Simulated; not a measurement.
# Electroresistance of NbB2/AlN/Mg, part 2 of 6

Both polarities of the barrier in NbB2/AlN/Mg, relaxed and compared. The lower electrode is NbB2 AlB2(0001), the upper one Mg hcp(0001); the barrier is AlN zinc blende(111) (whole bilayers). In the first transport cell, after relaxation, the nearest pair of electrode and barrier is B–N at 1.58 Å, along the normal, at the lower face and Mg–Al at 3.15 Å, at a slant, at the upper one. All share a net of side 3.11 Å, which strains the lower electrode by +0.0 %, the upper one by -2.5 % and the barrier by +0.0 %, against typed lattice constants near PBE's. The first steps treat the bulk electrodes alone.

PBE DFT, plane waves, PAW files (the session's first sound run).

So far: Starting point; Layer spacing of the electrode, 3 atoms, electrode NbB2 AlB2(0001).

## (3) The strained electrode, 2 atoms, electrode Mg hcp(0001)

System of this step: Mg. The structure is hexagonal, space group P6_3/mmc (No. 194). Conventional cell: a = 3.110 Å, b = 3.110 Å, c = 5.281 Å, α = 90.00°, β = 90.00°, γ = 120.00°. Nearest to Mg lie 12 Mg at 3.11 to 3.19 Å.

The electrode is held to the junction's net and relaxed along the normal; its spacing is used for the ideal lead layers.

Input file input.yaml:

```yaml
crystal:
  lattice:
    - [3.11, 0.0, 0.0]
    - [-1.555, 2.6933390058, 0.0]
    - [0.0, 0.0, 5.2811097179]
  atoms:
    - { symbol: Mg, position: [0.0, 0.0, 0.0] }
    - { symbol: Mg, position: [0.3333333333, 0.6666666667, 0.5] }
kpoints:
  mp_grid: { grid: [12, 12, 6] }
scf:
  occupations: { method: fermi_dirac, width: 0.1 }
  max_iter: 150
hamiltonian:
  xc: pbe
relax:
  f_tol: 0.01
  max_steps: 40
  cell: { fix: [a, b, angles] }
```

Started as:

```
$ dft run input.yaml --threads 4 --pin off --max-ram 12288MiB --backend cpu --events-out ev --progress --plain --runs-dir out
```

Numbers of over 12 decimals in the logs are rounded to 6 here.

What it wrote:

```text
[...]
Crystal: 2 atoms, lattice volume = 44.236 Å³
Basis set: ecut = 420 eV, 881 PW (Γ), exchange–correlation on 48×48×72 points (8 copies of the dense FFT grid, shifted against one another)
Bands: 14, of which v1, the nominal top of the filled ones, is band 10 counted from 1 (9 counted from 0)
Symmetry: 24 space group operations
[...]
k-points: 76 of 864
[...]
SCF iter   1: F=—  HF=-3847.596517 eV  |F-HF|=—  |Δ(HF+E_count)|=         —  Δρ=7.47e-4  dr2=2.70e-4  ethr=1.77e-3  ⟨swp⟩=5.1  Hψ=5346  notcnv=0
[...]
SCF iter   6: F=-3847.596240 eV  HF=-3847.596240 eV  |F-HF|=9.38e-10  |Δ(HF+E_count)|=   2.06e-7  Δρ=4.40e-6  dr2=5.44e-9  ethr=5.00e-10  ⟨swp⟩=4.0  Hψ=3081  notcnv=0
SCF 1 converged in 6 iterations: F = -3847.596240 eV  dr2 = 5.44e-9
[...]
relax step   1: F+E_penalty+E_count = -3847.59624036 eV  Δ(F+E_penalty+E_count) = +0.000e0 eV  max|allowed force component| = 6.476e-17 eV/Å  Δτ_max = 0.0000 Å  P = +1.594 GPa  Ω = 44.236 Å³  fix = [a, b, alpha, beta, gamma]  reactions: a +2.801, b +2.801 GPa  (6 SCF iters, dr2 threshold 1.00e-7 eV, accepted)
Crystal: 2 atoms, lattice volume = 43.892 Å³
[...]
SCF iter   3: F=-3847.597531 eV  HF=-3847.597531 eV  |F-HF|=1.04e-9  |Δ(HF+E_count)|=   2.27e-6  Δρ=3.36e-6  dr2=4.12e-9  ethr=1.00e-9  ⟨swp⟩=3.9  Hψ=4131  notcnv=0
SCF 2 converged in 3 iterations: F = -3847.597531 eV  dr2 = 4.12e-9
relax step   2: F+E_penalty+E_count = -3847.59753105 eV  Δ(F+E_penalty+E_count) = -1.291e-3 eV  max|allowed force component| = 4.626e-18 eV/Å  Δτ_max = 0.0000 Å  P = +1.878 GPa  Ω = 43.892 Å³  energy of the carried Pulay correction = +7.449e-6 eV  fix = [a, b, alpha, beta, gamma]  reactions: a +2.995, b +2.995 GPa  (3 SCF iters, dr2 threshold 2.00e-7 eV, accepted)
Crystal: 2 atoms, lattice volume = 43.628 Å³
Basis set: ecut = 420 eV, 869 PW (Γ), exchange–correlation on 48×48×72 points (8 copies of the dense FFT grid, shifted against one another)
[...]
SCF iter   3: F=-3847.597770 eV  HF=-3847.597770 eV  |F-HF|=4.32e-10  |Δ(HF+E_count)|=   1.29e-6  Δρ=2.57e-6  dr2=2.46e-9  ethr=1.00e-9  ⟨swp⟩=3.8  Hψ=4117  notcnv=0
SCF 3 converged in 3 iterations: F = -3847.597770 eV  dr2 = 2.46e-9
relax step   3: F+E_penalty+E_count = -3847.59777001 eV  Δ(F+E_penalty+E_count) = -2.390e-4 eV  max|allowed force component| = 7.170e-17 eV/Å  Δτ_max = 0.0000 Å  P = +2.112 GPa  Ω = 43.628 Å³  energy of the carried Pulay correction = +1.320e-5 eV  fix = [a, b, alpha, beta, gamma]  reactions: a +3.125, b +3.125 GPa  (3 SCF iters, dr2 threshold 2.00e-7 eV, accepted)
[...]
relax step   4: F+E_penalty+E_count = -3847.59778148 eV  Δ(F+E_penalty+E_count) = -1.147e-5 eV  max|allowed force component| = 4.626e-18 eV/Å  Δτ_max = 0.0000 Å  P = +2.066 GPa  Ω = 43.679 Å³  energy of the carried Pulay correction = +1.209e-5 eV  fix = [a, b, alpha, beta, gamma]  reactions: a +3.102, b +3.102 GPa  (3 SCF iters, dr2 threshold 1.82e-8 eV, accepted)
[...]
SCF iter   4: F=-3847.597769 eV  HF=-3847.597769 eV  |F-HF|=1.82e-12  |Δ(HF+E_count)|=  1.66e-10  Δρ=6.78e-8  dr2=5.02e-13  ethr=1.00e-12  ⟨swp⟩=5.3  Hψ=3915  notcnv=0
SCF 5 converged in 4 iterations: F = -3847.597769 eV  dr2 = 5.02e-13
relax step   5: F+E_penalty+E_count = -3847.59776931 eV  Δ(F+E_penalty+E_count) = +1.217e-5 eV  max|allowed force component| = 2.082e-17 eV/Å  Δτ_max = 0.0000 Å  P = +2.066 GPa  Ω = 43.679 Å³  fix = [a, b, alpha, beta, gamma]  reactions: a +3.102, b +3.102 GPa  stress off target by 5.62e-3 GPa on what of the cell is left free  SCF on the basis re-selected at this cell (its energy is not comparable with the rows above)  (4 SCF iters)
basis re-selected at this cell: Δ(F+E_penalty+E_count) = +1.217e-5 eV, ΔP = +0.000 GPa vs the last step (what re-selecting the basis moved, of the pressure what is left beyond the Pulay correction that the steps carried, after the strain that the cell walked since its last selection, with what the two solves' SCF thresholds leave and, on support functions, any second-order correction that the steps lacked; it is no m [...]
SCF converged after 4 iterations
Free energy (F): -3847.597769 eV
[...]
Internal energy: -3847.569493 eV  (E = F + TS)
E sigma→0 (E₀):  -3847.583631 eV
Entropy (-TS):   -0.028276 eV (-14.138 meV/atom)
Fermi energy:    6.067414 eV
[...]
--- Stress (GPa, compression-positive) ---
        3.101640      -0.000000       0.000000
       -0.000000       3.101640       0.000000
        0.000000       0.000000      -0.005620
  P = ⅓ Tr σ = 2.0659 GPa (20.659 kbar)
--- Relaxed structure (4 steps of the walk, 4 accepted, 1 SCFs on fresh bases) ---
[...]
cell:  # Å, volume = 43.6794 Å³
    - [3.110000, 0, 0.0]
    - [-1.555000, 2.693339, 0.0]
    - [0.0, 0.0, 5.214652]
  atoms:
    - { symbol: Mg, position: [9.251858539620032e-18, -5.0885221963063406e-17, 0.0] }
    - { symbol: Mg, position: [0.333333, 0.666667, 0.500000] }
```

The job ended after 2.2 s (4 threads of Intel Xeon Platinum 8223CL at 3.00GHz (Skylake/Cascade Lake), shared host; peak memory 0.37 GiB).

Relaxation path:

```
step  energy less that of the first step (eV)  largest force component (eV/Å)  pressure (GPa)  volume (Å³)
   1                                   0.0000                          0.0000            1.59        44.24
   2                                  -0.0013                          0.0000            1.88        43.89
   3                                  -0.0015                          0.0000            2.11        43.63
   4                                  -0.0015                          0.0000            2.07        43.68
  5*                                  -0.0015                          0.0000            2.07        43.68
```

Relaxation steps marked * repeat the geometry before them on a plane-wave basis chosen anew for their cell, so energy and pressure can jump there.

Forces are held to the 24 operations that the run works with; a distortion that breaks them can't arise in this run.

```
conventional cell, symmetrised  before  after  change
                         a (Å)   3.110  3.110  +0.0 %
                         b (Å)   3.110  3.110  +0.0 %
                         c (Å)   5.281  5.215  -1.3 %
              volume (Å³/atom)   22.12  21.84  -1.3 %
```

Final coordinates:

```cif
data_structure
_symmetry_space_group_name_H-M 'P 1'
_symmetry_Int_Tables_number 1
_cell_length_a 3.1100
_cell_length_b 3.1100
_cell_length_c 5.2147
_cell_angle_alpha 90.000
_cell_angle_beta 90.000
_cell_angle_gamma 120.000
_cell_volume 43.68
loop_
_atom_site_label
_atom_site_type_symbol
_atom_site_fract_x
_atom_site_fract_y
_atom_site_fract_z
_atom_site_occupancy
Mg1 Mg 0.00000 0.00000 0.00000 1
Mg2 Mg 0.33333 0.66667 0.50000 1
```

Numbers from this step:

| Quantity | Value |
| --- | --- |
| free energy | -3847.5978 eV |
| Fermi energy | 6.067 eV |
| pressure | 2.066 GPa |

## (4) Relaxing the interfaces, box 40.7 Å, polarity N face on the lower electrode

System of this step: NbB2/AlN/Mg. The cell holds 18 atoms: 2 Nb, 4 B, 4 N, 4 Al and 4 Mg. Cell: a = 3.110 Å, b = 3.110 Å, c = 40.736 Å, α = 90.0°, β = 90.0°, γ = 120.0°. Vacuum lies along c.

Tunnelling depends exponentially on distance, so the interfaces are relaxed first. A short slab in vacuum serves: only the barrier and the layers next to it are taken over, and later cells can add or drop layers in the barrier's middle. The dipole correction removes the field that unlike faces would set up across the vacuum.

Input file input.yaml:

```yaml
crystal:
  lattice:
    - [3.11, 0.0, 0.0]
    - [-1.555, 2.6933390058, 0.0]
    - [0.0, 0.0, 40.7362057345]
  atoms:
    - { symbol: Nb, position: [0.0, 0.0, 0.1963854968] }
    - { symbol: B, position: [0.33333333, 0.66666667, 0.2371354874] }
    - { symbol: B, position: [0.66666667, 0.33333333, 0.2371354874] }
    - { symbol: Nb, position: [0.0, 0.0, 0.2778854779] }
    - { symbol: B, position: [0.33333333, 0.66666667, 0.3186354685] }
    - { symbol: B, position: [0.66666667, 0.33333333, 0.3186354685] }
    - { symbol: "N", position: [0.33333333, 0.66666667, 0.3579125679] }
    - { symbol: Al, position: [0.66666667, 0.33333333, 0.3735072146] }
    - { symbol: "N", position: [0.66666667, 0.33333333, 0.420291155] }
    - { symbol: Al, position: [0.0, 0.0, 0.4358858017] }
    - { symbol: "N", position: [0.0, 0.0, 0.482669742] }
    - { symbol: Al, position: [0.33333333, 0.66666667, 0.4982643888] }
    - { symbol: "N", position: [0.33333333, 0.66666667, 0.5450483291] }
    - { symbol: Al, position: [0.66666667, 0.33333333, 0.5606429759] }
    - { symbol: Mg, position: [0.0, 0.0, 0.6091519991] }
    - { symbol: Mg, position: [0.33333333, 0.66666667, 0.6739728338] }
    - { symbol: Mg, position: [0.0, 0.0, 0.7387936685] }
    - { symbol: Mg, position: [0.33333333, 0.66666667, 0.8036145032] }
kpoints:
  mp_grid: { grid: [8, 8, 1] }
scf:
  occupations: { method: fermi_dirac, width: 0.1 }
  max_iter: 150
hamiltonian:
  xc: pbe
efield:
  axis: 3
  dipole_correction: true
relax:
  f_tol: 0.04
  max_steps: 90
output:
  forces: true
```

What it wrote:

```text
[...]
Crystal: 18 atoms, lattice volume = 341.218 Å³
Basis set: ecut = 420 eV, 6617 PW (Γ), exchange–correlation on 48×48×576 points (8 copies of the dense FFT grid, shifted against one another)
Bands: 73, of which v1, the nominal top of the filled ones, is band 55 counted from 1 (54 counted from 0)
Symmetry: 6 space group operations
[...]
k-points: 10 of 64 (time reversal used)
[...]
SCF iter   1: F=—  HF=-21118.722873 eV  |F-HF|=—  |Δ(HF+E_count)|=         —  Δρ=1.12e-2  dr2=4.11e1  ethr=1.77e-3  p=0.027 e·Å  D=1.44e-2 V/Å  ΔV_dip=-0.59 eV  dr2_dipole=4.19e1  V_vac-E_F(+/−)=4.02/4.60 eV  ⟨swp⟩=14.7  Hψ=4942  notcnv=0  defer=9
efield: sawtooth ramp at fractional position 0.9500 (placed from the atoms, in the widest stretch of the axis that holds none; the zero of the levels goes with the place), width 0.1000; the density the first Hamiltonian is built on has a dipole p = 0.027 e·Å; the dipole correction subtracts the counter field D = 1.44e-2 V/Å, which shifts the + side's vacuum level by -0.59 eV against the − side's; the planar-averaged density in the ramp window peaks in size at 5.0e-5 e/Å³
[...]
SCF iter   2: F=—  HF=-21118.494286 eV  |F-HF|=—  |Δ(HF+E_count)|=   2.29e-1  Δρ=7.30e-3  dr2=1.01e1  ethr=1.77e-3  p=0.048 e·Å  D=2.56e-2 V/Å  ΔV_dip=-1.04 eV  dr2_dipole=1.09e1  V_vac-E_F(+/−)=3.71/4.75 eV  ⟨swp⟩=2.9  Hψ=976  notcnv=0  defer=22
[...]
SCF iter   8: F=-21118.400666 eV  HF=-21118.400683 eV  |F-HF|=1.72e-5  |Δ(HF+E_count)|=   1.04e-5  Δρ=4.66e-5  dr2=1.65e-5  ethr=3.64e-8  p=0.035 e·Å  D=1.88e-2 V/Å  ΔV_dip=-0.76 eV  dr2_dipole=5.12e-6  V_vac-E_F(+/−)=3.80/4.57 eV  ⟨swp⟩=3.2  Hψ=2510  notcnv=0
WARN: efield: at this solve's end the planar-averaged density reaches 1.86e-5 e/Å³ inside the ramp window [0.9255, 0.0745] (bound 1e-5 e/Å³); the window's nearer edge stands 4.96 Å from this solve's nearest atom along the axis. Its work functions, free energy, forces, stress, dipole, levels and responses can be off, and this figure does not tell by how much. A short vacuum, a low `basis.ecutwfc` or `basis.ecutrho_ratio` and negative occupations (`scf.occupations.method`) can put density there. See the manual's quickstart, § The vacuum guard
SCF 1 converged in 8 iterations: F = -21118.400666 eV  dr2 = 1.65e-5
[...]
relax step   1: F+E_penalty+E_count = -21118.40066572 eV  Δ(F+E_penalty+E_count) = +0.000e0 eV  max|allowed force component| = 4.871e0 eV/Å  Δτ_max = 0.0000 Å  (8 SCF iters, dr2 threshold 4.00e-5 eV, accepted)
[...]
SCF iter   1: F=—  HF=-21119.885246 eV  |F-HF|=—  |Δ(HF+E_count)|=         —  Δρ=8.42e-3  dr2=3.05e0  ethr=2.80e-3  p=0.035 e·Å  D=1.88e-2 V/Å  ΔV_dip=-0.76 eV  dr2_dipole=2.60e0  V_vac-E_F(+/−)=3.89/4.65 eV  ⟨swp⟩=1.0  Hψ=2885  notcnv=0  defer=19
efield: sawtooth ramp at fractional position 0.9500 (handed on by an earlier solve), width 0.1000; the density the first Hamiltonian is built on has a dipole p = 0.035 e·Å; the dipole correction subtracts the counter field D = 1.88e-2 V/Å, which shifts the + side's vacuum level by -0.76 eV against the − side's; the planar-averaged density in the ramp window peaks in size at 1.4e-5 e/Å³
[...]
SCF iter   2: F=—  HF=-21119.793738 eV  |F-HF|=—  |Δ(HF+E_count)|=   9.15e-2  Δρ=4.91e-3  dr2=2.95e-1  ethr=2.77e-3  p=0.031 e·Å  D=1.65e-2 V/Å  ΔV_dip=-0.67 eV  dr2_dipole=1.24e-1  V_vac-E_F(+/−)=3.79/4.46 eV  ⟨swp⟩=2.3  Hψ=1175  notcnv=0  defer=20
[...]
SCF iter   7: F=-21119.756434 eV  HF=-21119.756467 eV  |F-HF|=3.24e-5  |Δ(HF+E_count)|=   2.19e-5  Δρ=6.73e-5  dr2=3.88e-5  ethr=9.09e-8  p=0.033 e·Å  D=1.74e-2 V/Å  ΔV_dip=-0.71 eV  dr2_dipole=2.94e-7  V_vac-E_F(+/−)=3.80/4.51 eV  ⟨swp⟩=3.1  Hψ=2604  notcnv=0
[...]
SCF 2 converged in 7 iterations: F = -21119.756434 eV  dr2 = 3.88e-5
relax step   2: F+E_penalty+E_count = -21119.75643420 eV  Δ(F+E_penalty+E_count) = -1.356e0 eV  max|allowed force component| = 2.447e0 eV/Å  Δτ_max = 0.1919 Å  (7 SCF iters, dr2 threshold 1.00e-4 eV, accepted)
SCF iter   1: F=—  HF=-21120.307679 eV  |F-HF|=—  |Δ(HF+E_count)|=         —  Δρ=8.84e-3  dr2=4.00e0  ethr=3.10e-3  p=0.033 e·Å  D=1.74e-2 V/Å  ΔV_dip=-0.71 eV  dr2_dipole=3.07e0  V_vac-E_F(+/−)=3.86/4.56 eV  ⟨swp⟩=4.9  Hψ=2195  notcnv=0  defer=23
[...]
SCF iter   6: F=-21120.169918 eV  HF=-21120.169975 eV  |F-HF|=5.62e-5  |Δ(HF+E_count)|=   1.98e-5  Δρ=7.02e-5  dr2=5.48e-5  ethr=9.09e-8  p=0.033 e·Å  D=1.77e-2 V/Å  ΔV_dip=-0.72 eV  dr2_dipole=1.21e-5  V_vac-E_F(+/−)=3.80/4.52 eV  ⟨swp⟩=3.0  Hψ=2604  notcnv=0
[...]
SCF 3 converged in 6 iterations: F = -21120.169918 eV  dr2 = 5.48e-5
relax step   3: F+E_penalty+E_count = -21120.16991844 eV  Δ(F+E_penalty+E_count) = -4.135e-1 eV  max|allowed force component| = 7.283e-1 eV/Å  Δτ_max = 0.1945 Å  (6 SCF iters, dr2 threshold 1.00e-4 eV, accepted)
[...]
relax step   4: F+E_penalty+E_count = -21120.26886370 eV  Δ(F+E_penalty+E_count) = -9.895e-2 eV  max|allowed force component| = 2.443e-1 eV/Å  Δτ_max = 0.1902 Å  (6 SCF iters, dr2 threshold 4.70e-5 eV, accepted)
[...]
relax step   5: F+E_penalty+E_count = -21120.30211970 eV  Δ(F+E_penalty+E_count) = -3.326e-2 eV  max|allowed force component| = 6.581e-2 eV/Å  Δτ_max = 0.2000 Å  (7 SCF iters, dr2 threshold 5.29e-6 eV, accepted)
SCF iter   1: F=—  HF=-21120.310133 eV  |F-HF|=—  |Δ(HF+E_count)|=         —  Δρ=2.28e-3  dr2=2.09e-1  ethr=1.43e-3  p=0.038 e·Å  D=2.02e-2 V/Å  ΔV_dip=-0.82 eV  dr2_dipole=8.64e-2  V_vac-E_F(+/−)=3.70/4.52 eV  ⟨swp⟩=4.4  Hψ=1629  notcnv=0  defer=29
[...]
SCF iter   8: F=-21120.304355 eV  HF=-21120.304355 eV  |F-HF|=3.92e-8  |Δ(HF+E_count)|=   1.37e-8  Δρ=2.85e-6  dr2=5.84e-8  ethr=9.09e-11  p=0.039 e·Å  D=2.05e-2 V/Å  ΔV_dip=-0.83 eV  dr2_dipole=1.31e-10  V_vac-E_F(+/−)=3.68/4.52 eV  ⟨swp⟩=5.0  Hψ=2446  notcnv=0
[...]
SCF 6 converged in 8 iterations: F = -21120.304355 eV  dr2 = 5.84e-8
relax step   6: F+E_penalty+E_count = -21120.30435483 eV  Δ(F+E_penalty+E_count) = -2.235e-3 eV  max|allowed force component| = 3.321e-2 eV/Å  Δτ_max = 0.0489 Å  (8 SCF iters, accepted)
SCF converged after 8 iterations
Free energy (F): -21120.304355 eV
[...]
Internal energy: -21120.120837 eV  (E = F + TS)
E sigma→0 (E₀):  -21120.212596 eV
Entropy (-TS):   -0.183518 eV (-10.195 meV/atom)
Fermi energy:    5.356338 eV
Dipole field:    D = 0.020483 V/Å  (p = 0.038625 e·Å, saw-weighted, corrected)
Work function:   Φ+ = 3.6815 eV   Φ− = 4.5163 eV
Levels:          The Fermi level and band energies are counted from a zero that moves with the ramp; work functions are not
Vacuum region:   at the solve's end the planar-averaged density reaches 3.20e-5 e/Å³ inside the ramp window [0.9255, 0.0745] (bound 1e-5 e/Å³)
[...]
--- Forces (eV/Å), atoms counted from 1 ---
  atom   1  Nb     0.00000000     0.00000000     0.00802026
  atom   2  B      0.00000000     0.00000000    -0.00183290
  atom   3  B      0.00000000     0.00000000    -0.00022689
  atom   4  Nb     0.00000000     0.00000000     0.00924770
  atom   5  B      0.00000000     0.00000000    -0.03320687
  atom   6  B      0.00000000     0.00000000    -0.00440245
  atom   7  N      0.00000000     0.00000000     0.02160659
  atom   8  Al     0.00000000     0.00000000     0.00165905
  atom   9  N     -0.00000000     0.00000000     0.00442527
  atom  10  Al     0.00000000     0.00000000    -0.01237233
  atom  11  N      0.00000000     0.00000000     0.00770460
  atom  12  Al     0.00000000    -0.00000000    -0.00753517
  atom  13  N     -0.00000000     0.00000000     0.00667065
  atom  14  Al     0.00000000     0.00000000    -0.00486428
  atom  15  Mg     0.00000000     0.00000000     0.00172830
  atom  16  Mg     0.00000000     0.00000000     0.00192795
  atom  17  Mg     0.00000000     0.00000000     0.00472180
  atom  18  Mg     0.00000000     0.00000000    -0.00329438
  max |Σ_I F_I| component: 2.31e-5 eV/Å
--- Relaxed structure (6 steps of the walk, 6 accepted, 0 SCFs on fresh bases) ---
  F+E_penalty+E_count = -21120.30435483 eV   max|allowed force component| = 3.321e-2 eV/Å
  atoms:
    - { symbol: Nb, position: [1.4391779952674168e-17, -2.3300976923447224e-17, 0.193146] }
    - { symbol: B, position: [0.333333, 0.666667, 0.230870] }
    - { symbol: B, position: [0.666667, 0.333333, 0.229741] }
    - { symbol: Nb, position: [1.4391779952674146e-17, -2.330097692344727e-17, 0.271972] }
    - { symbol: B, position: [0.333333, 0.666667, 0.318224] }
    - { symbol: B, position: [0.666667, 0.333333, 0.306133] }
    - { symbol: N, position: [0.333333, 0.666667, 0.357035] }
    - { symbol: Al, position: [0.666667, 0.333333, 0.371456] }
    - { symbol: N, position: [0.666667, 0.333333, 0.418358] }
    - { symbol: Al, position: [1.439177995267417e-17, -2.330097692344722e-17, 0.433876] }
    - { symbol: N, position: [1.439177995267417e-17, -2.330097692344722e-17, 0.480785] }
    - { symbol: Al, position: [0.333333, 0.666667, 0.496255] }
    - { symbol: N, position: [0.333333, 0.666667, 0.543211] }
    - { symbol: Al, position: [0.666667, 0.333333, 0.559527] }
    - { symbol: Mg, position: [1.4391779952674168e-17, -2.3300976923447224e-17, 0.623058] }
    - { symbol: Mg, position: [0.333333, 0.666667, 0.686965] }
[...]
- { symbol: Mg, position: [0.333333, 0.666667, 0.814614] }
```

Elapsed: 25 s, on 4 threads; peak memory 0.97 GiB.

The steps of the relaxation:

```
step  energy less that of the first step (eV)  largest force component (eV/Å)
   1                                   0.0000                          4.8709
   2                                  -1.3558                          2.4472
   3                                  -1.7693                          0.7283
   4                                  -1.8682                          0.2443
   5                                  -1.9015                          0.0658
   6                                  -1.9037                          0.0332
```

The run keeps the 6 symmetry operations that it works with, so distortions that break them were not tested.

The atoms that moved most (Å):

```csv
atom,dx,dy,dz,length
Mg15,0.000,0.000,0.566,0.566
Mg16,0.000,0.000,0.529,0.529
B6,0.000,0.000,-0.509,0.509
Mg17,0.000,0.000,0.470,0.470
Mg18,0.000,0.000,0.448,0.448
B3,0.000,0.000,-0.301,0.301
B2,0.000,0.000,-0.255,0.255
Nb4,0.000,0.000,-0.241,0.241
```

Numbers from this step:

| Item | Value |
| --- | --- |
| free energy | -21120.3044 eV |
| Fermi energy | 5.356 eV |

The largest force component on a free atom ends at 0.033 eV/Å. At one or more of this run's solves the program warned of density in the dipole ramp over its bound, where dipole, forces and levels can be off.

[end of part 2 of 6]

[Logs are printed without paths, hosts, clocks, repeated set-up lines and the standing remarks that a program may print on its own settings, such as how far it seeks lower states.]

[Hosts, paths, dates, database ids (printed as entryN), source tags and the programs' standing remarks are cut or masked in the printed files.]
